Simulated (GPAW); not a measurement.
# Quasiparticle gap of CaO (honeycomb monolayer) in GPAW, part 2 of 2

Aim: the G0W0 gap of CaO (honeycomb monolayer) on LDA, step by step.

GPAW 26.7.0; LDA and many-body steps on it, plane waves. Known limits of the many-body steps: not at the basis limit.

So far. Step 4 (Bands along the symmetry lines): The gap is 2.608 eV, −0.012 eV from the run before at this level. Step 5 (Empty states on the mesh, 9×9×1 mesh, 229 bands): On this mesh the gap is 2.620 eV.

## 6. Screening and self-energy, 9×9×1 mesh, 102 bands, screening to 48 eV

Now the one-shot GW correction: screening in the RPA, then the self-energy of the levels asked for.

This step: G0W0 on LDA, plane waves, PAW.

Contents of run.py:

```python
import json
import numpy as np
from gpaw.mpi import world
from gpaw.response.g0w0 import G0W0

gw = G0W0('full.gpw',
    filename='gw',
    kpts=[0, 11],
    bands=(6, 10),
    ecut=48,
    nbands=102,
    truncation='2D',
    integrate_gamma='sphere',
    q0_correction=True,
    frequencies={'type': 'nonlinear', 'domega0': 0.15, 'omega2': 15.0},
    eta=0.1,
    nblocksmax=True)
gw.calculate()
res = {mode: {k: v for k, v in r.items() if k != 'sigma_eskwn'}
       for mode, r in gw.all_results.items()}

if world.rank == 0:
    with open('result.json', 'w') as f:
        json.dump(res, f, default=lambda x: x.tolist())
```

Run with:

```console
> mpirun -n 4 gpaw python run.py
```

Numbers of over 12 decimals in the logs are rounded to 6 here.

The program printed:

```text
Using integrator: PointIntegrator
NonLinearFrequencyDescriptor(from 0.000 to 86.196 eV, 171 points)
Nonperiodic BCs:  [False False  True]
Using integrator: PointIntegrator
NonLinearFrequencyDescriptor(from 0.000 to 86.196 eV, 171 points)
Nonperiodic BCs:  [False False  True]
Applying analytical 2D correction to W:
    Evaluating Gamma point contribution to W on a 13x13x1 grid
  ___  _ _ _
 |   || | | |
 | | || | | |
 |__ ||_____|
 |___|

BZ k-points: Symmetries present (total): 6

  [... matrices ...]
81 k-points: 9 x 9 x 1 Monkhorst-Pack grid
12 k-points in the irreducible part of the Brillouin zone
       k-points in crystal coordinates                weights
   0:     0.00000000    0.00000000    0.00000000          1/81
   1:     0.11111111    0.00000000    0.00000000          6/81
   2:     0.22222222   -0.11111111    0.00000000          6/81
   3:     0.22222222    0.00000000    0.00000000          6/81
   4:     0.33333333   -0.11111111    0.00000000         12/81
   5:     0.33333333    0.00000000    0.00000000          6/81
   6:     0.33333333    0.33333333    0.00000000          2/81
   7:     0.44444444   -0.22222222    0.00000000          6/81
   8:     0.44444444   -0.11111111    0.00000000         12/81
   9:     0.44444444    0.00000000    0.00000000          6/81
          ...
  11:     0.44444444    0.44444444    0.00000000          6/81

Distributing spins, k-points and bands (1 x 2 x 4) over 1 process
Number of blocks: 4

Quasi particle states:
k-points (IBZ indices): [0, 11]
Band range: (6, 10)
  [... matrices ...]
Computational parameters:
Plane wave cut-off: 48 eV
Number of bands: 102
Coulomb cutoff: 2D
Broadening: 0.1 eV

fxc modes: GW
Kernel: RPA
Using full-frequency real axis integration
Summing all q:

Calculating screened Coulomb potential
2D Coulomb truncation
NonLinearFrequencyDescriptor(from 0.000 to 86.196 eV, 171 points)
Removing empty qpoint cache files...

Calculating chi0 body with:
    Ground state adapter containing:
    Number of spins: 1
    Number of kpoints: 81
    Number of irreducible kpoints: 12
    Number of completely occupied states: 8
    Number of partially occupied states: 8
    Occupied states memory: 3.768310546875 M / cpu

    Linear response parametrization:
    q_c: [0.0, 0.0, 0.0]
    Number of frequency points: 171
    Planewave cutoff: 48.0
    Number of bands: 102
    Number of planewaves: 97
    Broadening (eta): 0.1
    comm.size: 4
    kncomm.size: 1
    blockcomm.size: 4

    Memory estimate of potentially large arrays:
        chi0_wGG: 6.137615 M / cpu
Integrating chi0 body.

Symmetries of q_c:
    Direct symmetries (Uq -> q): 6
    Indirect symmetries (TUq -> q): 6
In total 12 allowed symmetries.

  [... matrices ...]
12 groups of equivalent kpoints. 85.185185% reduction.

Integral kind: spectral function
Integrating chi0 head and wings.

Symmetries of q_c:
    Direct symmetries (Uq -> q): 6
    Indirect symmetries (TUq -> q): 6
In total 12 allowed symmetries.

  [... matrices ...]
12 groups of equivalent kpoints. 85.185185% reduction.

Integral kind: spectral function wings

Calculating chi0 body with:
    Ground state adapter containing:
    Number of spins: 1
    Number of kpoints: 81
    Number of irreducible kpoints: 12
    Number of completely occupied states: 8
    Number of partially occupied states: 8
    Occupied states memory: 3.768310546875 M / cpu

[... the further q-points ...]

Results:
f:      Occupation numbers
eps:     KS-eigenvalues [eV]
vxc:     KS vxc [eV]
exx:     Exact exchange [eV]
sigma:   Self-energies [eV]
dsigma:  Self-energy derivatives
Z:       Renormalization factors
qp:      QP-energies [eV]

k-point 0 (0): (0.000, 0.000, 0.000)                GW
band       f     eps     vxc     exx   sigma  dsigma       Z      qp
                                                                   GW
   6   1.000  -3.723 -19.135 -24.330   3.735  -0.349   0.742  -4.805
   7   1.000  -3.294 -16.759 -21.672   3.048  -0.296   0.772  -4.732
   8   0.000  -0.164  -5.153  -2.071  -1.652  -0.126   0.888   1.107
   9   0.000   1.520  -4.940  -2.738  -1.009  -0.131   0.884   2.575

k-point 1 (11): (0.444, 0.444, 0.000)                GW
band       f     eps     vxc     exx   sigma  dsigma       Z      qp
                                                                   GW
   6   1.000  -3.377 -17.434 -22.313   3.157  -0.326   0.754  -4.676
   7   1.000  -2.784 -20.307 -25.520   3.715  -0.318   0.759  -3.920
   8   0.000   2.543 -10.233  -5.090  -2.309  -0.196   0.836   4.913
   9   0.000   2.957  -9.864  -4.729  -2.315  -0.195   0.837   5.316
```

It took 2.1 min on 4 MPI ranks of Arm Neoverse V1, shared host; peak memory 2 GiB.

This step gave:

| Quantity | Value |
| --- | --- |
| G0W0 gap on the points computed | 5.027 eV |
| least direct G0W0 gap on the computed points | 5.839 eV |
| Z at the valence top | 0.7587 |
| Z at the conduction bottom | 0.8883 |
| starting gap on the mesh | 2.620 eV |
| k of the valence top | 0.4444, 0.4444, 0 |
| k of the conduction bottom | 0, 0, 0 |

The gap on the mesh goes from 2.62 eV to 5.03 eV, a correction of +2.41 eV.

Limits: finite bands, cutoff and mesh. v1 is the top filled band, c1 the lowest empty one. Levels before and after the correction, in eV, zero at the valence-band top of each column:

```csv
,conduction bottom,valence top
Kohn-Sham,2.62,0.00
G0W0,5.03,0.00
```

```csv
,level,energy (eV)
Kohn-Sham,Γ v2,-0.939
Kohn-Sham,Γ v1,-0.510
Kohn-Sham,Γ c1,2.620
Kohn-Sham,Γ c2,4.304
Kohn-Sham,(0.444 0.444 0) v2,-0.593
Kohn-Sham,(0.444 0.444 0) v1,0.000
Kohn-Sham,(0.444 0.444 0) c1,5.327
Kohn-Sham,(0.444 0.444 0) c2,5.741
G0W0,Γ v2,-0.886
G0W0,Γ v1,-0.812
G0W0,Γ c1,5.027
G0W0,Γ c2,6.494
G0W0,(0.444 0.444 0) v2,-0.756
G0W0,(0.444 0.444 0) v1,0.000
G0W0,(0.444 0.444 0) c1,8.833
G0W0,(0.444 0.444 0) c2,9.236
```

## 7. Where the time went

Times are wall times on 4 MPI ranks of Arm Neoverse V1, shared host, good to a factor of about two.

```csv
step,time,share,memory (GiB)
relaxation,34 s,10 %,0.94
ground state,11 s,3 %,0.73
bands along the symmetry lines,12 s,4 %,0.8
empty states on the mesh,2.5 min,45 %,1.2
screening and self-energy,2.1 min,38 %,2.0
```

## 8. Summary of results

| Quantity | Value |
| --- | --- |
| LDA gap | 2.61 eV, indirect |
| G0W0 gap on the mesh | 5.03 eV |
| GW settings | 9×9×1 mesh, 102 bands, screening to 48 eV, full frequency, Hilbert transform |
| known limits | not at the basis limit |

G0W0 moves the gap on the mesh from 2.62 eV to 5.03 eV (+2.41 eV), with Z of 0.76 and 0.89 at the edges. Only 2 of the mesh's irreducible points were corrected, so a valley elsewhere could overtake. Bands and cutoff are finite, so the gap is not at the basis limit. The miss can reach some tenths of an eV and take either sign; the mesh is an error of its own. These stock PAW sets were not made for GW. In the G0W0 run levels were corrected at 2 k points alone, so a gap called «on the mesh» is the least over those, and an edge elsewhere would be missed.

[Paths, hosts, dates, memory and timing lines, banners, echoed tables and standing remarks are left out of the program output.]

[Logs are printed without paths, hosts, clocks, repeated set-up lines and the standing remarks that a program may print on its own settings, such as how far it seeks lower states.]

[Runs of the session that timed out or met a known fault of the program may be left out.]

[Hosts, paths, dates, database ids (printed as entryN), source tags and the programs' standing remarks are cut or masked in the printed files.]
